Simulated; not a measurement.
# What other settings do to the phonons of CsNaCaH4 (built on the sites of a database entry of Cs2CaH4)

Wanted: the effect of changed and faulty phonon settings on CsNaCaH4 (built on the sites of a database entry of Cs2CaH4).

Method: DFT PBE+D3(BJ), scalar-relativistic, plane waves, PAW.

This is a report of a sequence of runs, with most program output left out.

The structure was built from a prototype and need not be the compound's stable phase.

### 1. The structure

Symmetry: I4mm, No. 107, tetragonal system. Conventional cell: a = 4.389 Å, b = 4.389 Å, c = 14.081 Å, α = 90.00°, β = 90.00°, γ = 90.00°. Na has 1 H at 2.69 Å nearest. Nearest to Cs lie 9 H at 2.70 to 3.23 Å. Ca has 6 H at 2.16 to 2.40 Å nearest. H has 1 Ca at 2.40 Å and 1 Na at 2.69 Å and 4 Cs at 3.11 Å nearest. Nearest to H lie 1 Ca at 2.16 Å and 1 Cs at 2.70 Å. Nearest to H lie 2 Ca at 2.20 Å and 2 Na at 2.81 Å and 6 H at 2.96 to 3.10 Å and 2 Cs at 3.23 Å. Farther neighbours are not listed.

Coordinates:

```cif
data_structure
_symmetry_space_group_name_H-M 'P 1'
_symmetry_Int_Tables_number 1
_cell_length_a 7.6942
_cell_length_b 7.6942
_cell_length_c 7.6942
_cell_angle_alpha 146.858
_cell_angle_beta 146.858
_cell_angle_gamma 47.574
_cell_volume 135.62
loop_
_atom_site_label
_atom_site_type_symbol
_atom_site_fract_x
_atom_site_fract_y
_atom_site_fract_z
_atom_site_occupancy
Na1 Na 0.63930 0.63930 0.00000 1
Cs2 Cs 0.34616 0.34616 0.00000 1
Ca3 Ca 0.00103 0.00103 0.00000 1
H4 H 0.83063 0.83063 0.00000 1
H5 H 0.15471 0.15471 0.00000 1
H6 H 0.01409 0.51409 0.50000 1
H7 H 0.51409 0.01409 0.50000 1
```

### 2. Modes at Γ

The cell comes from relaxations at this level that are not shown. The zone centre comes first: it holds the modes that light can see, as far as symmetry allows. The response to a homogeneous field gives the Born charges and the dielectric tensor.

Contents of input.yaml:

```yaml
crystal:
  lattice:
    - [-2.1944327716, 2.1944327716, 7.040590168]
    - [2.1944327716, -2.1944327716, 7.040590168]
    - [2.1944327716, 2.1944327716, -7.040590168]
  atoms:
    - { symbol: Na, position: [0.6392962464, 0.6392962464, 0.0] }
    - { symbol: Cs, position: [0.3461629915, 0.3461629915, 0.0] }
    - { symbol: Ca, position: [0.0010335942, 0.0010335942, 0.0] }
    - { symbol: H, position: [0.8306255974, 0.8306255974, 0.0] }
    - { symbol: H, position: [0.1547078567, 0.1547078567, 0.0] }
    - { symbol: H, position: [0.0140868568, 0.5140868568, 0.5] }
    - { symbol: H, position: [0.5140868568, 0.0140868568, 0.5] }
kpoints:
  mp_grid: { grid: [8, 8, 8] }
hamiltonian:
  xc: pbe
  dispersion: d3bj
scf:
  occupations: { method: fixed }
output:
  eigenvalues: true
phonons:
  method: dfpt
  dielectric: true
  rigid_motions: translations
```

On the command line:

```sh
dft run input.yaml --threads 8 --pin off --max-ram 14336MiB --backend cpu --events-out ev --progress --plain --runs-dir out
```

It took 2.5 min on 8 threads of Intel Xeon 6975P-C (Granite Rapids), shared host; peak memory 3.6 GiB.

This step gave:

```yaml
gap_on_the_k_mesh: 2.803 eV
volume_per_atom: 19.37 Å³
sum_rule_residual_before_enforcement: 1.75e-4 eV/Å²
miss_of_the_charge_sum_rule: 0.004775 e
estimated_error_of_the_dielectric_tensor: 0.007330
estimated_error_of_the_born_charges: 0.01160 e
point_group: 4mm
highest_optical_mode_at_the_zone_centre_no_lo_to_term: 1222 cm⁻¹
lowest_optical_zone_centre_mode: -218.6 cm⁻¹
mean_high_frequency_dielectric_constant: 3.311
largest_born_charge_third_of_the_trace: 1.695 e
top_of_the_zone_centre_spectrum_with_the_field: 1281 cm⁻¹
```

Without the LO-TO term. Patterns of degenerate modes are one choice out of their space. Modes at Γ, with each element's share of the kinetic energy (negative means imaginary):

| mode | frequency (cm⁻¹) | symmetry | Na % | Cs % | Ca % | H % |
| --- | --- | --- | --- | --- | --- | --- |
| 1 | -218.6 | E | 23 | 0 | 5 | 72 |
| 2 | -218.6 | E | 23 | 0 | 5 | 72 |
| 3 | 0.0 | acoustic | 11 | 66 | 20 | 2 |
| 4 | 0.0 | acoustic | 11 | 66 | 20 | 2 |
| 5 | 0.0 | acoustic | 11 | 66 | 20 | 2 |
| 6 | 73.5 | E | 45 | 29 | 19 | 8 |
| 7 | 73.5 | E | 45 | 29 | 19 | 8 |
| 8 | 92.0 | A1 | 84 | 4 | 8 | 3 |
| 9 | 133.0 | E | 17 | 4 | 46 | 32 |
| 10 | 133.0 | E | 17 | 4 | 46 | 32 |
| 11 | 133.5 | A1 | 3 | 30 | 63 | 4 |
| 12 | 374.4 | E | 4 | 0 | 8 | 88 |
| 13 | 374.4 | E | 4 | 0 | 8 | 88 |
| 14 | 430.3 | B1 | 0 | 0 | 0 | 100 |
| 15 | 525.9 | A1 | 1 | 0 | 8 | 91 |
| 16 | 547.0 | E | 0 | 0 | 0 | 100 |
| 17 | 547.0 | E | 0 | 0 | 0 | 100 |
| 18 | 682.8 | A1 | 0 | 0 | 0 | 100 |
| 19 | 1168.3 | A1 | 0 | 0 | 1 | 99 |
| 20 | 1221.6 | E | 0 | 0 | 2 | 98 |
| 21 | 1221.6 | E | 0 | 0 | 2 | 98 |

Displacements in mode 2 (-218.6 cm⁻¹), the largest set to 1:
```
Na1 -0.12  0.00  0.00
Cs2  0.00  0.00  0.00
Ca3  0.04  0.00  0.00
H4   0.09  0.00  0.00
H5   1.00  0.00  0.00
H6   0.08  0.00  0.00
H7  -0.15  0.00  0.00
```

Displacements in mode 21 (1221.6 cm⁻¹), the largest set to 1:
```
Na1  0.00  0.00  0.00
Cs2  0.00  0.00  0.00
Ca3 -0.02  0.00  0.00
H4  -0.01  0.00  0.00
H5  -0.06  0.00  0.00
H6   1.00  0.00  0.00
H7  -0.06  0.00  0.00
```

Before it was imposed, the acoustic sum rule was missed by 1.7e-4 eV/Å² and the charge sum rule by 0.0048 e. Small misses are needed for a sound result but don't prove that mesh and cutoff are converged. The lowest optical mode is imaginary, 218.6i cm⁻¹, so the energy falls along it.

### 3. Response at finite wavevector

Stability and thermal properties need the whole zone. Linear response on a 2×2×2 q mesh gives force constants as far as a supercell of that size would, and the tensors from the zone-centre run are typed in so that the long-range dipole term is interpolated apart.

input.yaml, the sections that differ from step 2:

```yaml
phonons:
  method: dfpt
  qmesh: [2, 2, 2]
  temperatures: { t_max: 1000, t_step: 50 }
  qpath:
    path:
      - [[0.0, 0.0, 0.0], [0.0, 0.0, 0.5], [0.25, 0.25, 0.25], [0.0, 0.5, 0.0], [0.0, 0.0, 0.0], [0.5, 0.5, -0.5], [0.27428658, 0.72571342, -0.27428658]]
      - [[-0.27428658, 0.27428658, 0.27428658], [0.0, 0.0, 0.0]]
      - [[0.0, 0.0, 0.5], [-0.04857317, 0.04857317, 0.5]]
      - [[0.5, 0.5, -0.04857317], [0.5, 0.5, -0.5]]
    npoints: 10
  non_analytic_term:
    high_frequency_dielectric_tensor: [[3.316, 0.0, 0.0], [0.0, 3.316, 0.0], [0.0, 0.0, 3.3003]]
    born_effective_charges:
      - { species: Na, tensor: [[1.2033, 0.0, 0.0], [0.0, 1.2033, 0.0], [0.0, 0.0, 1.2906]] }
      - { species: Cs, tensor: [[1.0081, 0.0, 0.0], [0.0, 1.0081, 0.0], [0.0, 0.0, 1.0027]] }
      - { species: Ca, tensor: [[1.7534, 0.0, 0.0], [0.0, 1.7534, 0.0], [0.0, 0.0, 1.5785]] }
      - { species: H, tensor: [[-1.0446, 0.0, 0.0], [0.0, -1.0446, 0.0], [0.0, 0.0, -1.0815]] }
      - { species: H, tensor: [[-0.921, 0.0, 0.0], [0.0, -0.921, 0.0], [0.0, 0.0, -1.176]] }
      - { species: H, tensor: [[-1.1139, 0.0, 0.0], [0.0, -0.8853, 0.0], [0.0, 0.0, -0.8071]] }
      - { species: H, tensor: [[-0.8853, 0.0, 0.0], [0.0, -1.1139, 0.0], [0.0, 0.0, -0.8071]] }
    source: "zone-centre run at this cell"
# crystal, kpoints, hamiltonian, scf, output: as in step 2
```

Wall time 4.1 min (8 threads); peak memory 1.9 GiB; 31 min of CPU time.

This step gave:

- sum-rule residual before enforcement: 5.31e-5 eV/Å²
- lowest frequency on the path: -305.6 cm⁻¹
- highest frequency on the path or at a solved wavevector: 1358 cm⁻¹
- lowest mode on the q mesh (acoustic modes at Γ apart): -305.6 cm⁻¹

Frequencies (cm⁻¹) solved at each irreducible wavevector; negative means imaginary. Frequencies by wavevector, by row:

| q in reciprocal lattice units | star | mode 1 | mode 2 | mode 3 | mode 4 | mode 19 | mode 20 | mode 21 |
| --- | --- | --- | --- | --- | --- | --- | --- | --- |
| 0 0 0 | 1 | -218.6 | -218.6 | 0 | 0 | 1168 | 1222 | 1222 |
| 0 0 -0.5 | 2 | -305.6 | -269.3 | -228.5 | 56.1 | 1144 | 1224 | 1358 |
| 0 -0.5 0 | 4 | -260.3 | -187.4 | -41.8 | 29 | 1153 | 1220 | 1322 |
| -0.5 -0.5 -0.5 | 1 | -206.8 | -206.8 | 34.2 | 34.2 | 1222 | 1222 | 1230 |

Symmetry leaves 4 wavevectors to solve. The lowest mode among them, the acoustic zeros apart, lies at q = (0, 0, -0.5) and is imaginary, 305.6i cm⁻¹, so the energy falls along it.

### 4. Test: a path without a q mesh

The change under test: a path without a q mesh. Against the base run the input also has no typed dielectric and Born tensors and a cap on SCF iterations.

input.yaml, the sections that differ from step 3:

```yaml
scf:
  occupations: { method: fixed }
  max_iter: 100
phonons:
  method: dfpt
  qpath: { path: [[0, 0, 0], [0.5, 0, 0]], npoints: 10 }
# crystal, kpoints, hamiltonian, output: as in step 3
```

Run time: 0.02 s. Hardware: 8 threads; peak memory 0.041 GiB.

The input was rejected at the start.

The program's message: “Error: invalid value for `phonons.qpath`: set with method: dfpt but no qmesh — the dispersion is interpolated from the force constants that qmesh's solves give; without qmesh the run has at most the z …”

The fault put into the input: a path without a q mesh.

### 5. Test: symmetry off

The change under test: symmetry off. The result should not change, only the cost. Against the base run the input also has no typed dielectric and Born tensors and no q mesh.

Edit input.yaml of step 4 so:

```diff
@@ -13,2 +13,3 @@
     - { symbol: H, position: [0.5140868568, 0.0140868568, 0.5] }
+  symmetry: { detect: false }
 kpoints:
@@ -20,3 +21,2 @@
   occupations: { method: fixed }
-  max_iter: 100
 output:
@@ -25,2 +25 @@
   method: dfpt
-  qpath: { path: [[0, 0, 0], [0.5, 0, 0]], npoints: 10 }
```

Wall time 3.2 min (8 threads); peak memory 3.1 GiB.

This step gave:

```
sum-rule residual before enforcement : 1.77e-4 eV/Å²
```

Without the LO-TO term. Patterns of degenerate modes are one choice out of their space. Modes at Γ, with each element's share of the kinetic energy (negative means imaginary):

(Unchanged from step 2.)

With symmetry off the modes at Γ move by less than 0.1 cm⁻¹.

### 6. Results

```json
{"highest optical mode at the zone centre (no LO-TO term), base": "1222 cm⁻¹", "lowest optical zone-centre mode, base": "-219 cm⁻¹", "highest optical mode at the zone centre (no LO-TO term), symmetry off": "1222 cm⁻¹", "lowest optical zone-centre mode, symmetry off": "-219 cm⁻¹"}
```

What this shows: With a path without a q mesh the run was refused at the start: a path without a q mesh. With symmetry off the modes at Γ move by less than 0.1 cm⁻¹. The base run itself has imaginary modes: it ran to its end, but the structure is not a minimum. The q mesh stands for a supercell only 8.8 Å across, so branches between the solved wavevectors are rough. The program warns that the interpolation holds no quadrupole term, so branches close to Γ can be off in this crystal. Spin-orbit coupling is left out, which can matter for the heavy elements here. In the phonons the program treats the change of the C6 weights of the dispersion term with coordination only in part. The starting cell was built on a prototype and not taken from a measurement, so the phase need not exist. These are harmonic frequencies at zero temperature: anharmonic shifts, linewidths and thermal expansion are left out.

[Logs are printed without paths, hosts, clocks, repeated set-up lines and the standing remarks that a program may print on its own settings, such as how far it seeks lower states.]

[Hosts, paths, dates, database ids (printed as entryN), source tags and the programs' standing remarks are cut or masked in the printed files.]
